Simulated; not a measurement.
# Simulated STM of Mo2CCl2 MXene, 2 layers, AB

What would an STM show on Mo2CCl2 MXene, 2 layers, AB at several biases?

Method: plane-wave DFT, LDA, built-in PAW, in the first sound run; inputs show where later runs differ.

## 1. Starting point

The cell holds 10 atoms: 4 Cl, 4 Mo and 2 C. Cell: a = 3.025 Å, b = 3.025 Å, c = 59.994 Å, α = 90.0°, β = 90.0°, γ = 120.0°. Vacuum lies along c.

## 2. Relaxation

The starting cell is a guess, so the in-plane lattice and the atoms are relaxed first, with the slab cut off from its images along the normal.

input.yaml reads:

```yaml
crystal:
  lattice:
    - [3.024736, 0.0, 0.0]
    - [-1.512368, 2.6194982157, 0.0]
    - [0.0, 0.0, 59.994084154]
  atoms:
    - { symbol: Cl, position: [0.3333333333, 0.6666666667, 0.3792040552] }
    - { symbol: Mo, position: [0.6666666667, 0.3333333333, 0.4067907885] }
    - { symbol: C, position: [0.0, 0.0, 0.4266840873] }
    - { symbol: Mo, position: [0.3333333333, 0.6666666667, 0.446577386] }
    - { symbol: Cl, position: [0.6666666667, 0.3333333333, 0.4741641193] }
    - { symbol: Cl, position: [0.6666666667, 0.3333333333, 0.5258358807] }
    - { symbol: Mo, position: [0.0, 0.0, 0.553422614] }
    - { symbol: C, position: [0.3333333333, 0.6666666667, 0.5733159127] }
    - { symbol: Mo, position: [0.6666666667, 0.3333333333, 0.5932092115] }
    - { symbol: Cl, position: [0.0, 0.0, 0.6207959448] }
  periodic: [true, true, false]
kpoints:
  mp_grid: { grid: [10, 10, 1] }
hamiltonian:
  xc: lda
scf:
  occupations: { method: fermi_dirac, width: 0.05 }
  convergence: { dr2_threshold: 1.0e-09 }
relax:
  f_tol: 0.015
  max_steps: 90
  cell: {}
output:
  write_potential: true
  write_density: true
  volumetric_format: npy
```

Launch:

```console
> dft run input.yaml --threads 2 --pin off --max-ram 3072MiB --backend cpu --events-out ev --progress --plain --runs-dir out
```

Numbers of over 12 decimals in the logs are rounded to 6 here.

Log:

```text
Warning: relax.cell: scf.convergence.dr2_threshold = 1e-9 eV is looser than the 1.66677734452e-10 eV advised for a relaxation that steers and ends on the stress (1e-10 eV for each atom of the cell: 10, times the square of relax.cell.stress_2d_tol = 0.05 N/m over 24.5 Å (the atoms' height at the walk's start and 5 Å past either face), 2.041e-2 GPa, over a crystal's default 0.05). What an SCF threshold leaves in a stress goes as its square root, and in the free energy as the threshold itself, and one threshold admits the most on a small cell: [figures from the program's tests cut] Set scf.convergence.dr2_threshold to 1.66677734452e-10 eV or tighter. [rest of the remark cut]
Engine: dft, x86_64-unknown-linux-gnu
Pseudopotentials: kind: paw
Pseudopotential: Cl, paw, valence charge 7, recommended cutoff 420 eV (normal), Cl.paw
Pseudopotential: Mo, paw, valence charge 14, recommended cutoff 420 eV (normal), Mo.paw
Pseudopotential: C, paw, valence charge 4, recommended cutoff 420 eV (normal), C.paw
Functional definition: SPW92
  exchange = slater_x
  correlation = pw_c
Crystal: 10 atoms, lattice volume = 475.351 Å³
Basis set: ecut = 420 eV, 9153 PW (Γ)
Bands: 56, of which v1, the nominal top of the filled ones, is band 46 counted from 1 (45 counted from 0)
Symmetry: 12 space group operations
Space group: P-3m1 (ITA 164), of the structure as read, at distance tolerance 7.8e-5 Å
k-points: 14 of 100
Non-local potential: Cl, projectors of the file, l = 0: 2, l = 1: 2, l = 2: 2
Non-local potential: Mo, projectors of the file, l = 0: 3, l = 1: 2, l = 2: 2, l = 3: 1
Non-local potential: C, projectors of the file, l = 0: 2, l = 1: 2, l = 2: 1
PAW form: soft (Blöchl's): semilocal exchange-correlation on the pseudo side does not see the compensation charge
PAW frozen core: Cl, regenerated for the run's functional, and the local potential with it (the file was generated under x = pbe(κ = 0.804, μ = 0.219515), c = pbe(β = 0.066725))
PAW frozen core: Mo, regenerated for the run's functional, and the local potential with it (the file was generated under x = pbe(κ = 0.804, μ = 0.219515), c = pbe(β = 0.066725))
PAW frozen core: C, regenerated for the run's functional, and the local potential with it (the file was generated under x = pbe(κ = 0.804, μ = 0.219515), c = pbe(β = 0.066725))
PAW one-centre angular grid: Cl, 110 points (default); XC on 64 Gauss nodes
PAW one-centre angular grid: Mo, 590 points (default); XC on 64 Gauss nodes
PAW one-centre angular grid: C, 110 points (default); XC on 64 Gauss nodes
Initial density: superposition of atomic densities (neutral atoms: chi_scale 0, normalization atom), corrected by the library's trained network
Initial wavefunctions: pseudopotential atomic-orbital guess
Functional: x = slater, c = lda
SCF iter   1: F=—  HF=-24036.259591 eV  |F-HF|=—  |Δ(HF+E_count)|=         —  Δρ=9.32e-3  dr2=1.64e0  ethr=1.77e-3  ⟨swp⟩=13.2  Hψ=5391  notcnv=0
preconditioner: auto → LDOS  [metal: Δε(μ)=0.012 eV  Ē_g=8.587 eV  σ=0.050 eV  W_gap=0.06  n_scr=38 (ndim 8)  ℏωp=13.2 eV  f_vac=0.702  D(μ)=8.01/eV (n_scr^D=32)  β→1.0]
SCF iter   2: F=—  HF=-24036.098444 eV  |F-HF|=—  |Δ(HF+E_count)|=   1.61e-1  Δρ=3.10e-3  dr2=1.42e-1  ethr=1.77e-3  ⟨swp⟩=3.4  Hψ=1417  notcnv=0  defer=6
SCF iter   3: F=—  HF=-24036.088541 eV  |F-HF|=—  |Δ(HF+E_count)|=   9.90e-3  Δρ=2.49e-3  dr2=6.38e-2  ethr=1.54e-4  ⟨swp⟩=4.8  Hψ=2186  notcnv=0  defer=6
SCF iter   4: F=—  HF=-24036.074043 eV  |F-HF|=—  |Δ(HF+E_count)|=   1.45e-2  Δρ=5.29e-4  dr2=2.94e-3  ethr=6.93e-5  ⟨swp⟩=3.1  Hψ=1685  notcnv=0  defer=6
SCF iter   5: F=—  HF=-24036.073830 eV  |F-HF|=—  |Δ(HF+E_count)|=   2.13e-4  Δρ=1.60e-4  dr2=2.71e-4  ethr=3.20e-6  ⟨swp⟩=3.4  Hψ=1862  notcnv=0  defer=6
SCF iter   6: F=—  HF=-24036.073831 eV  |F-HF|=—  |Δ(HF+E_count)|=   1.02e-6  Δρ=3.74e-5  dr2=1.55e-5  ethr=2.94e-7  ⟨swp⟩=3.3  Hψ=1678  notcnv=0  defer=6
SCF iter   7: F=—  HF=-24036.073827 eV  |F-HF|=—  |Δ(HF+E_count)|=   4.41e-6  Δρ=1.17e-5  dr2=1.59e-6  ethr=1.69e-8  ⟨swp⟩=3.7  Hψ=1922  notcnv=0  defer=6
SCF iter   8: F=—  HF=-24036.074231 eV  |F-HF|=—  |Δ(HF+E_count)|=   4.04e-4  Δρ=3.21e-6  dr2=1.05e-7  ethr=1.73e-9  ⟨swp⟩=2.9  Hψ=1553  notcnv=0  defer=6
SCF iter   9: F=—  HF=-24036.074231 eV  |F-HF|=—  |Δ(HF+E_count)|=   7.76e-8  Δρ=8.96e-7  dr2=1.06e-8  ethr=1.14e-10  ⟨swp⟩=3.6  Hψ=2008  notcnv=0  defer=6
SCF iter  10: F=—  HF=-24036.074231 eV  |F-HF|=—  |Δ(HF+E_count)|=   6.05e-9  Δρ=4.20e-7  dr2=1.90e-9  ethr=1.15e-11  ⟨swp⟩=3.3  Hψ=1516  notcnv=0  defer=6
SCF iter  11: F=-24036.074231 eV  HF=-24036.074231 eV  |F-HF|=2.36e-10  |Δ(HF+E_count)|=   1.42e-9  Δρ=1.79e-7  dr2=2.50e-10  ethr=1.09e-12  ⟨swp⟩=12.6  Hψ=6991  notcnv=0
SCF 1 converged in 11 iterations: F = -24036.074231 eV  dr2 = 2.50e-10
  greatest PAW one-centre occupation: 0.999 electrons in one spin orbital (limit 2), on the Mo atom at site 6 (counted from 0), in its partial waves of l = 0
relax step   1: F+E_penalty+E_count = -24036.07423060 eV  Δ(F+E_penalty+E_count) = +0.000e0 eV  max|allowed force component| = 1.801e0 eV/Å  Δτ_max = 0.0000 Å  P = +18.244 N/m  Ω = 475.351 Å³  fix = [c, alpha, beta]  reactions: c +0.000 N/m  (11 SCF iters, accepted)
Crystal: 10 atoms, lattice volume = 484.325 Å³
Basis set: ecut = 420 eV, 9405 PW (Γ)
Initial density: handed on by an earlier stage of this run
Initial wavefunctions: those handed on with the density
iter 1 solved again at ethr=2.37e-3 eV; its pass at ethr=3.10e-3 eV (dr2=2.18e0 eV) is discarded
SCF iter   1: F=—  HF=-24036.812192 eV  |F-HF|=—  |Δ(HF+E_count)|=         —  Δρ=1.05e-2  dr2=2.48e0  ethr=2.37e-3  ⟨swp⟩=2.0  Hψ=5415  notcnv=0
preconditioner: auto → LDOS  [metal: Δε(μ)=0.038 eV  Ē_g=8.422 eV  σ=0.050 eV  W_gap=0.18  n_scr=38 (ndim 8)  ℏωp=13.1 eV  f_vac=0.695  D(μ)=9.39/eV (n_scr^D=34)  β→1.0]
SCF iter   2: F=—  HF=-24036.677085 eV  |F-HF|=—  |Δ(HF+E_count)|=   1.35e-1  Δρ=4.19e-3  dr2=2.91e-1  ethr=2.37e-3  ⟨swp⟩=2.7  Hψ=1313  notcnv=0  defer=2
SCF iter   3: F=—  HF=-24036.649830 eV  |F-HF|=—  |Δ(HF+E_count)|=   2.73e-2  Δρ=2.98e-3  dr2=9.11e-2  ethr=3.16e-4  ⟨swp⟩=4.7  Hψ=2038  notcnv=0  defer=4
SCF iter   4: F=—  HF=-24036.630801 eV  |F-HF|=—  |Δ(HF+E_count)|=   1.90e-2  Δρ=7.52e-4  dr2=9.07e-3  ethr=9.90e-5  ⟨swp⟩=3.3  Hψ=1744  notcnv=0  defer=6
SCF iter   5: F=—  HF=-24036.629490 eV  |F-HF|=—  |Δ(HF+E_count)|=   1.31e-3  Δρ=3.00e-4  dr2=1.66e-3  ethr=9.86e-6  ⟨swp⟩=3.3  Hψ=1574  notcnv=0  defer=6
SCF iter   6: F=—  HF=-24036.629322 eV  |F-HF|=—  |Δ(HF+E_count)|=   1.68e-4  Δρ=8.26e-5  dr2=1.28e-4  ethr=1.80e-6  ⟨swp⟩=3.2  Hψ=1611  notcnv=0  defer=6
[...]
relax step  14: F+E_penalty+E_count = -24038.43743831 eV  Δ(F+E_penalty+E_count) = -2.652e-4 eV  max|allowed force component| = 1.906e-2 eV/Å  Δτ_max = 0.0318 Å  P = +0.034 N/m  Ω = 562.942 Å³  energy of the carried Pulay correction = -1.437e-2 eV  fix = [c, alpha, beta]  reactions: c +0.000 N/m  (10 SCF iters, accepted)
relax step  15: F+E_penalty+E_count = -24038.43746314 eV  Δ(F+E_penalty+E_count) = -2.484e-5 eV  max|allowed force component| = 6.819e-3 eV/Å  Δτ_max = 0.0077 Å  P = +0.001 N/m  Ω = 563.152 Å³  energy of the carried Pulay correction = -1.440e-2 eV  fix = [c, alpha, beta]  reactions: c +0.000 N/m  (11 SCF iters, accepted)
relax step  16: F+E_penalty+E_count = -24038.47916500 eV  Δ(F+E_penalty+E_count) = -4.170e-2 eV  max|allowed force component| = 6.761e-3 eV/Å  Δτ_max = 0.0000 Å  P = +0.756 N/m  Ω = 563.152 Å³  fix = [c, alpha, beta]  reactions: c +0.000 N/m  stress off target by 7.56e-1 N/m on what of the cell is left free  SCF on the basis re-selected at this cell (its energy is not comparable with the rows above)  (6 SCF iters)
relax step  17: F+E_penalty+E_count = -24038.47949462 eV  Δ(F+E_penalty+E_count) = -3.296e-4 eV  max|allowed force component| = 1.731e-2 eV/Å  Δτ_max = 0.0097 Å  P = -0.179 N/m  Ω = 565.014 Å³  energy of the carried Pulay correction = -2.896e-4 eV  fix = [c, alpha, beta]  reactions: c -0.000 N/m  (8 SCF iters, accepted)
relax step  18: F+E_penalty+E_count = -24038.47957151 eV  Δ(F+E_penalty+E_count) = -7.689e-5 eV  max|allowed force component| = 1.831e-3 eV/Å  Δτ_max = 0.0015 Å  P = +0.003 N/m  Ω = 564.778 Å³  energy of the carried Pulay correction = -2.525e-4 eV  fix = [c, alpha, beta]  reactions: c +0.000 N/m  (6 SCF iters, accepted)
iter 1 solved again at ethr=1.80e-7 eV; its pass at ethr=3.10e-3 eV (dr2=1.66e-4 eV) is discarded
SCF iter   1: F=—  HF=-24038.479465 eV  |F-HF|=—  |Δ(HF+E_count)|=         —  Δρ=2.30e-5  dr2=9.07e-8  ethr=1.80e-7  ⟨swp⟩=6.4  Hψ=9234  notcnv=0
eigensolver tolerance schedule: the retry pair's looser diagonalisation over-reported the residual by 1828.43 of it (diagonalisation noise at 0.12 of the residual, at the tolerance the schedule requests for it); recorded, not acted on — ethr = c·dr2/N_el stays at c = 1.0e-1
preconditioner: auto → LDOS  [metal: Δε(μ)=0.015 eV  Ē_g=8.336 eV  σ=0.050 eV  W_gap=0.08  n_scr=38 (ndim 8)  ℏωp=12.1 eV  f_vac=0.712  D(μ)=4.05/eV (n_scr^D=20)  β→1.0]
SCF iter   2: F=—  HF=-24038.479846 eV  |F-HF|=—  |Δ(HF+E_count)|=   3.81e-4  Δρ=2.03e-6  dr2=3.05e-8  ethr=9.85e-11  ⟨swp⟩=5.4  Hψ=2949  notcnv=0
SCF iter   3: F=—  HF=-24038.479845 eV  |F-HF|=—  |Δ(HF+E_count)|=   1.21e-6  Δρ=6.44e-7  dr2=1.77e-9  ethr=3.32e-11  ⟨swp⟩=3.1  Hψ=1571  notcnv=0
SCF iter   4: F=-24038.479846 eV  HF=-24038.479846 eV  |F-HF|=3.49e-8  |Δ(HF+E_count)|=   1.17e-6  Δρ=1.82e-7  dr2=2.19e-10  ethr=1.09e-12  ⟨swp⟩=18.2  Hψ=7719  notcnv=0
SCF 19 converged in 4 iterations: F = -24038.479846 eV  dr2 = 2.19e-10
relax step  19: F+E_penalty+E_count = -24038.47984600 eV  Δ(F+E_penalty+E_count) = -2.745e-4 eV  max|allowed force component| = 1.824e-3 eV/Å  Δτ_max = 0.0000 Å  P = +0.004 N/m  Ω = 564.778 Å³  fix = [c, alpha, beta]  reactions: c +0.000 N/m  stress off target by 3.75e-3 N/m on what of the cell is left free  SCF on the basis re-selected at this cell (its energy is not comparable with the rows above)  (4 SCF iters)
basis re-selected at this cell: Δ(F+E_penalty+E_count) = -2.745e-4 eV, ΔP = +0.001 N/m vs the last step (what re-selecting the basis moved, of the pressure what is left beyond the Pulay correction that the steps carried, after the strain that the cell walked since its last selection, with what the two solves' SCF thresholds leave and, on support functions, any second-order correction that the steps lacked; it is no m [...]
WARN: The output density's exchange-correlation potential varies sharply where the density is thin. Do not read a vacuum level from v_tot or v_xc, or from such a field of the output density. On a cell that repeats whose density bears no net charge and no dipole along the vacuum's axis use v_es (v_loc + v_h of the components); under efield.dipole_correction with no amplitude use v_es + v_field, which holds any externa [...]
SCF converged after 4 iterations
Free energy (F): -24038.479846 eV
Harris-Foulkes:  -24038.479846 eV  (|F-HF|=3.49e-8)
Internal energy: -24038.447217 eV  (E = F + TS)
E sigma→0 (E₀):  -24038.463532 eV
Entropy (-TS):   -0.032629 eV (-3.263 meV/atom)
Fermi energy:    -4.485672 eV
--- Per-component energies (eV) ---
  E_band       = -2177.079145
  E_kinetic    = 2603.744470
  E_local      = -790737.009499  (includes V_loc(G=0)·N_el)
  E_nonlocal   = 771.589359
  E_hartree    = 393653.279556
  E_xc         = -1252.598891
  E_vxc        = -1524.150246  (∫ρ·V_xc dr)
  E_paw        = -15042.508410  (= ΣΔE_a)
  E_vpaw       = -597.810850  (= ΣTr[D̂ρ^β])
  E_aug_tail   = 0.000474  (compensation charges beyond the density's cutoff)
  E_ewald      = 385962.276826
  E_core_change = 2.778897  (= ΣΔE_core)
  E_smearing   = -0.032629  (= −TS)
  E_closure    = -0.000000  (closes the sum)
  Σ components = -24038.479846   (vs F -24038.479846, Δ=0.00e0)
--- Forces (eV/Å), atoms counted from 1 ---
  atom   1  Cl     0.00000000     0.00000000    -0.00182403
  atom   2  Mo     0.00000000    -0.00000000     0.00130250
  atom   3  C      0.00000000     0.00000000    -0.00035537
  atom   4  Mo     0.00000000     0.00000000     0.00082622
  atom   5  Cl     0.00000000    -0.00000000    -0.00029222
  atom   6  Cl     0.00000000     0.00000000     0.00029222
  atom   7  Mo     0.00000000    -0.00000000    -0.00082622
  atom   8  C      0.00000000    -0.00000000     0.00035537
  atom   9  Mo     0.00000000     0.00000000    -0.00130250
  atom  10  Cl     0.00000000    -0.00000000     0.00182403
  max |Σ_I F_I| component: 2.78e-17 eV/Å
--- 2D stress c σ (N/m, compression-positive) ---
        0.003747      -0.000000       0.000000
        0.000000       0.003747       0.000000
        0.000000       0.000000       0.000000
  P = ½ c Tr σ = 0.0037 N/m
--- Band table (eV; the first three rows and the last of 14) ---
  k-point 0: bands = [... 42 lower, -7.6479, -7.6479, -4.6938, -4.6851, -3.9662, -3.9662, -3.9436, -3.9436, ... 6 higher]
  k-point 1: bands = [... 42 lower, -7.1845, -7.1698, -4.7863, -4.7737, -4.2820, -4.2214, -3.9527, -3.9294, ... 6 higher]
  k-point 2: bands = [... 42 lower, -6.6897, -6.6770, -5.0717, -5.0139, -4.4797, -4.3566, -3.9284, -3.9047, ... 6 higher]
  k-point 13: bands = [... 42 lower, -6.4501, -6.4447, -5.6383, -5.5818, -3.5877, -3.5784, -3.5579, -3.5058, ... 6 higher]
  the weakly bound empty levels are not read free of the cell's end (no_gap_told)
--- Relaxed structure (17 steps of the walk, 16 accepted, 2 SCFs on fresh bases) ---
  F+E_penalty+E_count = -24038.47984600 eV   max|allowed force component| = 1.824e-3 eV/Å   (the final SCF, on the basis selected at the relaxed cell)
  cell:  # Å, volume = 564.7781 Å³
    - [3.297003, 0.0, 0]
    - [-1.648502, 2.855289, 0]
    - [0, 0, 59.994084154]
  atoms:
    - { symbol: Cl, position: [0.333333, 0.666667, 0.383008] }
    - { symbol: Mo, position: [0.666667, 0.333333, 0.411866] }
    - { symbol: C, position: [5.921189466280894e-18, 1.110223024650029e-17, 0.427283] }
    - { symbol: Mo, position: [0.333333, 0.666667, 0.442734] }
    - { symbol: Cl, position: [0.666667, 0.333333, 0.471595] }
    - { symbol: Cl, position: [0.666667, 0.333333, 0.528405] }
    - { symbol: Mo, position: [5.921189466278718e-18, 1.1102230246495586e-17, 0.557266] }
    - { symbol: C, position: [0.333333, 0.666667, 0.572717] }
    - { symbol: Mo, position: [0.666667, 0.333333, 0.588134] }
    - { symbol: Cl, position: [5.921189466278505e-18, 1.110223024649551e-17, 0.616992] }
```

It took 6.1 min on 2 threads of AMD EPYC 7R43, shared host; peak memory 0.98 GiB.

This run has no spin polarisation, although Mo can carry a moment.

The steps of the relaxation:

```tsv
step	energy less that of the first step (eV)	largest force component (eV/Å)	volume (Å³)
1	0.0000	1.8007	475.35
2	-0.5555	1.0761	484.33
3	-0.7637	1.3411	488.46
4	-1.3663	1.6564	502.56
5	-1.8509	0.6900	523.18
6	-2.2047	0.3274	542.26
7	-2.0989	1.7487	574.25
8	-2.3214	0.1444	556.78
9	-2.3325	0.0886	564.53
10	-2.3381	0.0195	563.36
11	-2.3541	0.0838	562.31
12	-2.3615	0.0986	562.09
13	-2.3629	0.0079	563.13
14	-2.3632	0.0191	562.94
15	-2.3632	0.0068	563.15
16*	-2.4049	0.0068	563.15
17	-2.4053	0.0173	565.01
18	-2.4053	0.0018	564.78
19*	-2.4056	0.0018	564.78
```

Relaxation steps marked * repeat the geometry before them on a plane-wave basis chosen anew for their cell, so energy and pressure can jump there. Relaxation step 7 was tried and not accepted.

Forces are held to the 12 operations that the run works with; a distortion that breaks them can't arise in this run.

```tsv
cell as run	before	after	change
a (Å)	3.025	3.297	+9.0 %
b (Å)	3.025	3.297	+9.0 %
```

The atoms that moved most (Å, along periodic axes as changes of fractional coordinates times the final cell, across vacuum about the mean position):

```tsv
atom	dx	dy	dz	length
Mo2	0.000	0.000	0.305	0.305
Mo9	0.000	0.000	-0.305	0.305
Mo7	0.000	0.000	0.231	0.231
Mo4	0.000	0.000	-0.231	0.231
Cl1	0.000	0.000	0.228	0.228
Cl10	0.000	0.000	-0.228	0.228
Cl5	0.000	0.000	-0.154	0.154
Cl6	0.000	0.000	0.154	0.154
```

The relaxed structure:

```cif
data_structure
_symmetry_space_group_name_H-M 'P 1'
_symmetry_Int_Tables_number 1
_cell_length_a 3.2970
_cell_length_b 3.2970
_cell_length_c 59.9941
_cell_angle_alpha 90.000
_cell_angle_beta 90.000
_cell_angle_gamma 120.000
_cell_volume 564.78
loop_
_atom_site_label
_atom_site_type_symbol
_atom_site_fract_x
_atom_site_fract_y
_atom_site_fract_z
_atom_site_occupancy
Cl1 Cl 0.33333 0.66667 0.38301 1
Mo2 Mo 0.66667 0.33333 0.41187 1
C3 C 0.00000 0.00000 0.42728 1
Mo4 Mo 0.33333 0.66667 0.44273 1
Cl5 Cl 0.66667 0.33333 0.47159 1
Cl6 Cl 0.66667 0.33333 0.52841 1
Mo7 Mo 0.00000 0.00000 0.55727 1
C8 C 0.33333 0.66667 0.57272 1
Mo9 Mo 0.66667 0.33333 0.58813 1
Cl10 Cl 0.00000 0.00000 0.61699 1
```

Numbers from this step:

| Quantity | Value |
| --- | --- |
| energy at zero smearing | -24038.4635 eV |

The lattice constant a goes from 3.025 to 3.297 Å.

[end of part 1 of 3]

[Logs are printed without paths, hosts, clocks, repeated set-up lines and the standing remarks that a program may print on its own settings, such as how far it seeks lower states.]

[Hosts, paths, dates, database ids (printed as entryN), source tags and the programs' standing remarks are cut or masked in the printed files.]
